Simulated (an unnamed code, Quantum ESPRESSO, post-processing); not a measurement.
# honeycomb PN, layer by layer, part 3 of 7

Wanted: polarisability and band edges of honeycomb PN, layer by layer.

Quantum ESPRESSO 7.5; plane-wave DFT, PBE, GBRV ultrasoft pseudopotentials; geometry by the unnamed code with PAW datasets.

So far. Step 3 (Ground state, 1 layer: no field): The run needed 11 iterations to bring the estimated error under 1e-09 Ry; the largest force on any atom, held or free, is 0.02 eV/Å. Step 6 (Potential by pp.x, 1 layer): The slope in the vacuum is 0.100 eV/Å for an applied 0.10 V/Å, as it should be.

## 7. Band structure, 1 layer: no field

A bands run reads the converged density and follows the path given under K_POINTS.

File n1.f0.bands.in:

```
&control
  prefix = 'n1.f0.bands'
  outdir = './out'
  pseudo_dir = './pseudo'
  calculation = 'bands'
  tefield = .true.
  dipfield = .true.
/
&system
  ibrav = 0
  nat = 2
  ntyp = 2
  ecutwfc = 40
  ecutrho = 200
  occupations = 'smearing'
  smearing = 'fd'
  degauss = 0.004
  edir = 3
  emaxpos = 0.97
  eopreg = 0.04
  eamp = 0.0
  nbnd = 9
/
&electrons
  conv_thr = 1e-07
  mixing_beta = 0.4
  electron_maxstep = 120
  mixing_mode = 'local-TF'
/
ATOMIC_SPECIES
  N   14.0070  n_pbe_v1.2.uspp.F.UPF
  P   30.9738  p_pbe_v1.5.uspp.F.UPF
CELL_PARAMETERS angstrom
  2.72801635451678 -0.00000000000000 -0.00000000000000
  -1.36400817725839 2.36253146495095 -0.00000000000000
  -0.00000000000000 -0.00000000000000 17.86000000000000
ATOMIC_POSITIONS crystal
  N   0.666666666667 0.333333333333 0.475724596647
  P   0.333333333333 0.666666666667 0.524275403353
K_POINTS crystal_b
4
  0.0000000000 0.0000000000 0.0000000000 12
  0.5000000000 0.0000000000 0.0000000000 12
  0.3333333333 0.3333333333 0.0000000000 12
  0.0000000000 0.0000000000 0.0000000000 1
```

Started as:

```console
$ cp -r out/n1.f0.save out/n1.f0.bands.save
$ cp out/n1.f0.xml out/n1.f0.bands.xml
$ OMP_NUM_THREADS=1 mpirun -n 2 pw.x -nk 2 -in n1.f0.bands.in > n1.f0.bands.out
```

Output:

```text
[banner, memory and clock lines left out]
Program PWSCF v.7.5 starts

          URL

     Presently no symmetry can be used with electric field

     Atomic positions and unit cell read from directory:
     ./out/n1.f0.bands.save/

     G-vector sticks info

     bravais-lattice index     =            0
     lattice parameter (alat)  =       5.1552  a.u.
     unit-cell volume          =     776.7882 (a.u.)^3
     number of atoms/cell      =            2
     number of atomic types    =            2
     number of electrons       =        10.00
     number of Kohn-Sham states=            9
     kinetic-energy cutoff     =      40.0000  Ry
     charge density cutoff     =     200.0000  Ry
     Exchange-correlation=  SLA  PW   PBX  PBC
                           (   1   4   3   4   0   0   0)

     celldm(1)=   5.155204  celldm(2)=   0.000000  celldm(3)=   0.000000
     celldm(4)=   0.000000  celldm(5)=   0.000000  celldm(6)=   0.000000

     crystal axes: (cart. coord. in units of alat)
               a(1) = (   1.000000  -0.000000  -0.000000 )
               a(2) = (  -0.500000   0.866025  -0.000000 )
               a(3) = (  -0.000000  -0.000000   6.546882 )

     reciprocal axes: (cart. coord. in units 2 pi/alat)
               b(1) = (  1.000000  0.577350  0.000000 )
               b(2) = (  0.000000  1.154701  0.000000 )
               b(3) = (  0.000000  0.000000  0.152744 )

     PseudoPot. # 1 for N  read from file:
     ./pseudo/n_pbe_v1.2.uspp.F.UPF
     Pseudo is Ultrasoft + core correction, Zval =  5.0
     Generated by new atomic code, or converted to UPF format
     Using radial grid of  729 points,  4 beta functions with:
                l(1) =   0
                l(2) =   0
                l(3) =   1
                l(4) =   1
     Q(r) pseudized with  8 coefficients,  rinner =    0.900   0.900   0.900

     PseudoPot. # 2 for P  read from file:
     ./pseudo/p_pbe_v1.5.uspp.F.UPF
     Pseudo is Ultrasoft + core correction, Zval =  5.0
     Generated by new atomic code, or converted to UPF format
     Using radial grid of  903 points,  6 beta functions with:
                l(1) =   0
                l(2) =   0
                l(3) =   1
                l(4) =   1
                l(5) =   2
                l(6) =   2
     Q(r) pseudized with  8 coefficients,  rinner =    1.300   1.300   1.300
                                                       1.300   1.300

     atomic species   valence    mass     pseudopotential
     N                 5.00    14.00700     N ( 1.00)
     P                 5.00    30.97380     P ( 1.00)

     No symmetry found

   Cartesian axes

     site n.     atom                  positions (alat units)
         1        N      tau(   1) = (   0.5000000   0.2886751   3.1145126  )
         2        P      tau(   2) = (  -0.0000000   0.5773503   3.4323690  )

     number of k points=    37  Fermi-Dirac smearing, width (Ry)=  0.0040
                       cart. coord. in units 2pi/alat
        k(    1) = (   0.0000000   0.0000000   0.0000000), wk =   0.0540541
        k(    2) = (   0.0416667   0.0240563   0.0000000), wk =   0.0540541
        k(    3) = (   0.0833333   0.0481125   0.0000000), wk =   0.0540541
        k(    4) = (   0.1250000   0.0721688   0.0000000), wk =   0.0540541
        k(    5) = (   0.1666667   0.0962250   0.0000000), wk =   0.0540541
        k(    6) = (   0.2083333   0.1202813   0.0000000), wk =   0.0540541
        k(    7) = (   0.2500000   0.1443376   0.0000000), wk =   0.0540541
        k(    8) = (   0.2916667   0.1683938   0.0000000), wk =   0.0540541
        k(    9) = (   0.3333333   0.1924501   0.0000000), wk =   0.0540541
        k(   10) = (   0.3750000   0.2165064   0.0000000), wk =   0.0540541
        k(   11) = (   0.4166667   0.2405626   0.0000000), wk =   0.0540541
        k(   12) = (   0.4583333   0.2646189   0.0000000), wk =   0.0540541
        k(   13) = (   0.5000000   0.2886751   0.0000000), wk =   0.0540541
        k(   14) = (   0.4861111   0.3127314   0.0000000), wk =   0.0540541
        k(   15) = (   0.4722222   0.3367877   0.0000000), wk =   0.0540541
        k(   16) = (   0.4583333   0.3608439   0.0000000), wk =   0.0540541
        k(   17) = (   0.4444444   0.3849002   0.0000000), wk =   0.0540541
        k(   18) = (   0.4305556   0.4089564   0.0000000), wk =   0.0540541
        k(   19) = (   0.4166667   0.4330127   0.0000000), wk =   0.0540541
        k(   20) = (   0.4027778   0.4570690   0.0000000), wk =   0.0540541
        k(   21) = (   0.3888889   0.4811252   0.0000000), wk =   0.0540541
        k(   22) = (   0.3750000   0.5051815   0.0000000), wk =   0.0540541
        k(   23) = (   0.3611111   0.5292377   0.0000000), wk =   0.0540541
        k(   24) = (   0.3472222   0.5532940   0.0000000), wk =   0.0540541
        k(   25) = (   0.3333333   0.5773503   0.0000000), wk =   0.0540541
        k(   26) = (   0.3055556   0.5292377   0.0000000), wk =   0.0540541
        k(   27) = (   0.2777778   0.4811252   0.0000000), wk =   0.0540541
        k(   28) = (   0.2500000   0.4330127   0.0000000), wk =   0.0540541
        k(   29) = (   0.2222222   0.3849002   0.0000000), wk =   0.0540541
        k(   30) = (   0.1944444   0.3367877   0.0000000), wk =   0.0540541
        k(   31) = (   0.1666667   0.2886751   0.0000000), wk =   0.0540541
        k(   32) = (   0.1388889   0.2405626   0.0000000), wk =   0.0540541
        k(   33) = (   0.1111111   0.1924501   0.0000000), wk =   0.0540541
        k(   34) = (   0.0833333   0.1443376   0.0000000), wk =   0.0540541
        k(   35) = (   0.0555556   0.0962250   0.0000000), wk =   0.0540541
        k(   36) = (   0.0277778   0.0481125   0.0000000), wk =   0.0540541
        k(   37) = (   0.0000000   0.0000000   0.0000000), wk =   0.0540541

     Dense  grid:    37153 G-vectors     FFT dimensions: (  24,  24, 160)

     Smooth grid:    26601 G-vectors     FFT dimensions: (  24,  24, 135)

     The potential is recalculated from file :
     ./out/n1.f0.bands.save/charge-density

     negative rho (up, down):  2.179E-04 0.000E+00

     Adding external electric field

     Computed dipole along edir(3) :
        Dipole                0.0511 Ry au,          0.1299 Debye
        Dipole field          0.0008 Ry au,

        Potential amp.       -0.0536 Ry
        Total length         32.4005 bohr

     Starting wfcs are    8 randomized atomic wfcs +    1 random wfcs

     Band Structure Calculation
     Davidson diagonalization with overlap

     ethr =  1.00E-09,  avg # of iterations = 60.3

     End of band structure calculation

          k = 0.0000 0.0000 0.0000 (  3319 PWs)   bands (ev):

   -23.5702 -11.8407  -6.3660  -6.3660  -4.7499   0.6945   2.2736   2.7715
     2.7715

          k = 0.0417 0.0241 0.0000 (  3311 PWs)   bands (ev):

   -23.5346 -11.8090  -6.5856  -6.4147  -4.7005   0.8228   2.3195   2.6437
     2.8356

          k = 0.0833 0.0481 0.0000 (  3299 PWs)   bands (ev):

   -23.4282 -11.7163  -7.1554  -6.5529  -4.5907   1.1179   2.2450   2.5888
     3.0128

          k = 0.1250 0.0722 0.0000 (  3289 PWs)   bands (ev):

   -23.2521 -11.5719  -7.9282  -6.7605  -4.4600   1.2351   2.0646   2.8810
     3.2616

          k = 0.1667 0.0962 0.0000 (  3289 PWs)   bands (ev):

   -23.0085 -11.4042  -8.7779  -7.0120  -4.3217   0.8266   2.2902   3.2800
     3.5253

          k = 0.2083 0.1203 0.0000 (  3293 PWs)   bands (ev):

   -22.7011 -11.3159  -9.5398  -7.2821  -4.1882   0.2352   2.5871   3.6752
     3.7493

          k = 0.2500 0.1443 0.0000 (  3313 PWs)   bands (ev):

   -22.3351 -11.6054  -9.8754  -7.5499  -4.0823  -0.3795   2.7380   3.8996
     4.0192

          k = 0.2917 0.1684 0.0000 (  3323 PWs)   bands (ev):

   -21.9196 -12.3286  -9.7007  -7.7985  -4.0410  -0.9625   2.6594   3.9719
     4.4480

          k = 0.3333 0.1925 0.0000 (  3337 PWs)   bands (ev):

   -21.4689 -13.1716  -9.3083  -8.0157  -4.1156  -1.4619   2.4651   3.9844
     4.9904

          k = 0.3750 0.2165 0.0000 (  3341 PWs)   bands (ev):

   -21.0079 -13.9798  -8.8343  -8.1925  -4.3473  -1.8255   2.2853   3.9633
     5.5424

          k = 0.4167 0.2406 0.0000 (  3343 PWs)   bands (ev):

   -20.5803 -14.6698  -8.3469  -8.3228  -4.7092  -2.0415   2.1695   3.9317
     5.9225

          k = 0.4583 0.2646 0.0000 (  3351 PWs)   bands (ev):

   -20.2587 -15.1533  -8.4025  -7.9367  -5.0747  -2.1457   2.1142   3.9063
     6.0813

          k = 0.5000 0.2887 0.0000 (  3350 PWs)   bands (ev):

   -20.1353 -15.3313  -8.4293  -7.7621  -5.2402  -2.1760   2.0992   3.8968
     6.1190

          k = 0.4861 0.3127 0.0000 (  3340 PWs)   bands (ev):

   -20.1275 -15.3212  -8.5273  -7.7323  -5.2328  -2.1205   2.1364   3.8363
     6.1392

          k = 0.4722 0.3368 0.0000 (  3324 PWs)   bands (ev):

   -20.1041 -15.2913  -8.7841  -7.6679  -5.2112  -1.9701   2.2502   3.6682
     6.1959

          k = 0.4583 0.3608 0.0000 (  3322 PWs)   bands (ev):

   -20.0659 -15.2422  -9.1455  -7.5926  -5.1769  -1.7661   2.4456   3.4263
     6.2821

          k = 0.4444 0.3849 0.0000 (  3326 PWs)   bands (ev):

   -20.0139 -15.1751  -9.5722  -7.5102  -5.1319  -1.5582   2.7200   3.1580
     6.3925

          k = 0.4306 0.4090 0.0000 (  3320 PWs)   bands (ev):

   -19.9498 -15.0919 -10.0336  -7.4196  -5.0790  -1.3906   2.8138   3.1601
     6.5249

          k = 0.4167 0.4330 0.0000 (  3314 PWs)   bands (ev):

   -19.8760 -14.9956 -10.5044  -7.3202  -5.0219  -1.2917   2.5814   3.5982
     6.6799

          k = 0.4028 0.4571 0.0000 (  3311 PWs)   bands (ev):

   -19.7956 -14.8908 -10.9622  -7.2133  -4.9656  -1.2705   2.3801   4.1120
     6.8599

          k = 0.3889 0.4811 0.0000 (  3297 PWs)   bands (ev):

   -19.7131 -14.7842 -11.3856  -7.1022  -4.9162  -1.3166   2.2353   4.6448
     7.0715

          k = 0.3750 0.5052 0.0000 (  3299 PWs)   bands (ev):

   -19.6342 -14.6860 -11.7517  -6.9928  -4.8801  -1.4043   2.1453   5.1383
     7.3267

          k = 0.3611 0.5292 0.0000 (  3297 PWs)   bands (ev):

   -19.5661 -14.6089 -12.0354  -6.8944  -4.8620  -1.5002   2.0987   5.5236
     7.6326

          k = 0.3472 0.5533 0.0000 (  3299 PWs)   bands (ev):

   -19.5179 -14.5640 -12.2130  -6.8211  -4.8604  -1.5729   2.0806   5.7500
     7.9350

          k = 0.3333 0.5774 0.0000 (  3285 PWs)   bands (ev):

   -19.4995 -14.5520 -12.2718  -6.7920  -4.8641  -1.6001   2.0771   5.8177
     8.0614

          k = 0.3056 0.5292 0.0000 (  3303 PWs)   bands (ev):

   -19.5898 -14.5450 -12.0733  -6.9396  -4.8092  -1.4892   2.0750   5.6365
     7.7042

          k = 0.2778 0.4811 0.0000 (  3317 PWs)   bands (ev):

   -19.8770 -14.3898 -11.5971  -7.3694  -4.6135  -1.1963   2.0541   5.2668
     6.9666

          k = 0.2500 0.4330 0.0000 (  3313 PWs)   bands (ev):

   -20.3266 -14.0032 -10.9717  -7.9551  -4.3497  -0.8048   2.0410   4.8410
     6.2272

          k = 0.2222 0.3849 0.0000 (  3297 PWs)   bands (ev):

   -20.8629 -13.4155 -10.2674  -8.5720  -4.1205  -0.3881   2.0999   4.3779
     5.6116

          k = 0.1944 0.3368 0.0000 (  3313 PWs)   bands (ev):

   -21.4182 -12.6925  -9.5584  -9.1100  -3.9931   0.0098   2.2747   3.8619
     5.0984

          k = 0.1667 0.2887 0.0000 (  3303 PWs)   bands (ev):

   -21.9470 -11.9309  -9.6209  -8.7453  -3.9870   0.3839   2.5300   3.3287
     4.5797

          k = 0.1389 0.2406 0.0000 (  3303 PWs)   bands (ev):

   -22.4217 -11.3715  -9.6892  -8.0623  -4.0788   0.7601   2.6180   2.9598
     4.0944

          k = 0.1111 0.1925 0.0000 (  3319 PWs)   bands (ev):

   -22.8253 -11.3118  -9.1357  -7.4593  -4.2264   1.1700   2.2158   2.9375
     3.7247

          k = 0.0833 0.1443 0.0000 (  3295 PWs)   bands (ev):

   -23.1472 -11.4926  -8.2558  -6.9769  -4.3918   1.5543   1.8387   2.7769
     3.3886

          k = 0.0556 0.0962 0.0000 (  3297 PWs)   bands (ev):

   -23.3811 -11.6764  -7.3616  -6.6338  -4.5506   1.2518   2.1645   2.5612
     3.0835

          k = 0.0278 0.0481 0.0000 (  3305 PWs)   bands (ev):

   -23.5228 -11.7985  -6.6533  -6.4321  -4.6860   0.8629   2.3335   2.6053
     2.8583

          k = 0.0000 0.0000 0.0000 (  3319 PWs)   bands (ev):

   -23.5702 -11.8407  -6.3660  -6.3660  -4.7499   0.6945   2.2736   2.7715
     2.7715

     XML data file, pseudopotentials, collected wavefunctions

```

Numbers from this step:

- dipole along the normal: 0.02704 e·Å
- valence top, on the run's zero: -3.987 eV
- conduction bottom, on the run's zero: -2.176 eV
- gap by band count: 1.811 eV

Band numbers count within the set of bands kept for display. The electronic bands at the labelled points (eV, zero at the highest filled level of the SCF mesh; v1 is the highest filled band, c1 the lowest empty one):

| point | v4 | v3 | v2 | v1 | c1 | c2 | c3 | c4 |
| --- | --- | --- | --- | --- | --- | --- | --- | --- |
| Γ | -7.85 | -2.38 | -2.38 | -0.76 | 4.68 | 6.26 | 6.76 | 6.76 |
| halfway | -7.62 | -5.89 | -3.56 | -0.10 | 3.61 | 6.72 | 7.89 | 8.01 |
| M | -11.34 | -4.44 | -3.78 | -1.25 | 1.81 | 6.09 | 7.88 | 10.11 |
| halfway | -11.01 | -6.52 | -3.33 | -1.03 | 2.70 | 6.57 | 7.59 | 10.67 |
| K | -10.57 | -8.28 | -2.81 | -0.88 | 2.39 | 6.06 | 9.80 | 12.05 |
| halfway | -7.94 | -5.63 | -4.76 | 0.00 | 4.37 | 6.52 | 7.32 | 8.57 |
| Γ | -7.85 | -2.38 | -2.38 | -0.76 | 4.68 | 6.26 | 6.76 | 6.76 |

The electronic bands as a text plot (rows in eV, shown from -8.0 to 6.8 only):

```
    6.5 |++++  ++++++++++++    +++ +++            ++++++++  +++++
    5.8 |    ++            ++++       ++++++++++++        ++
    5.2 |   +++                                         ++  ++
    4.6 |+++   ++                                   ++++      +++
    4.0 |        +                                ++
    3.4 |         ++                          ++++
    2.8 |           ++++          ++++++  ++++
    2.1 |               +++++ ++++      ++
    1.5 |                    +
    0.9 |
    0.3 |                                           **
   -0.3 |   *************                     ******  ********
   -0.9 |***             ****  ***************                ***
   -1.5 |                    **
   -2.2 |***                                                  ***
   -2.8 | *******                     ******              ******
   -3.4 |   *    ***           *******      **          **  **
   -4.0 |    **     *****  ****               **      **  **
   -4.6 |      **       ********                **  **
   -5.2 |             **        *                 **    **
   -5.8 |        *****           **               ******
   -6.5 |                          *            **
   -7.1 |        *                  *         **      ****
   -7.7 |******** **                 **     **      **    *******
         Γ                   M           K                      Γ
```

Along this path the valence top lies between K and Γ and the conduction bottom at M.

## 8. Polarisability from the dipole between 0 and 0.1 V/A, 1 layer

Read from the output:

* change of slope in the vacuum: 0.09999 eV/Å
* polarisability a cell: 1.514 Å³
* sheet polarisability 4πα/A: 2.952 Å

Change of the potential energy, second field less first against z:

z (Å), change of the potential energy, second field less first (eV) and a bar from the least value:
```
        0     -0.398 ######
        1     -0.671 
        2     -0.571 ##
        3     -0.471 #####
        4     -0.371 #######
        5     -0.271 #########
        6     -0.171 ###########
        7     -0.077 ##############
        8     -0.015 ###############
        9      0.000 ###############
       10      0.011 ################
       11      0.051 #################
       12      0.137 ###################
       13      0.235 #####################
       14      0.335 #######################
       15      0.435 #########################
       16      0.535 ############################
       17      0.635 ##############################
```

[end of part 3 of 7]

[Logs are printed without paths, hosts, clocks, repeated set-up lines and the standing remarks that a program may print on its own settings, such as how far it seeks lower states.]

[Hosts, paths, dates, database ids (printed as entryN), source tags and the programs' standing remarks are cut or masked in the printed files.]

[Maps of the electrostatic potential energy from the unnamed code leave out the sawtooth potential of an applied field or a dipole correction, so their vacuum need not be flat; planar profiles and work functions include it.]
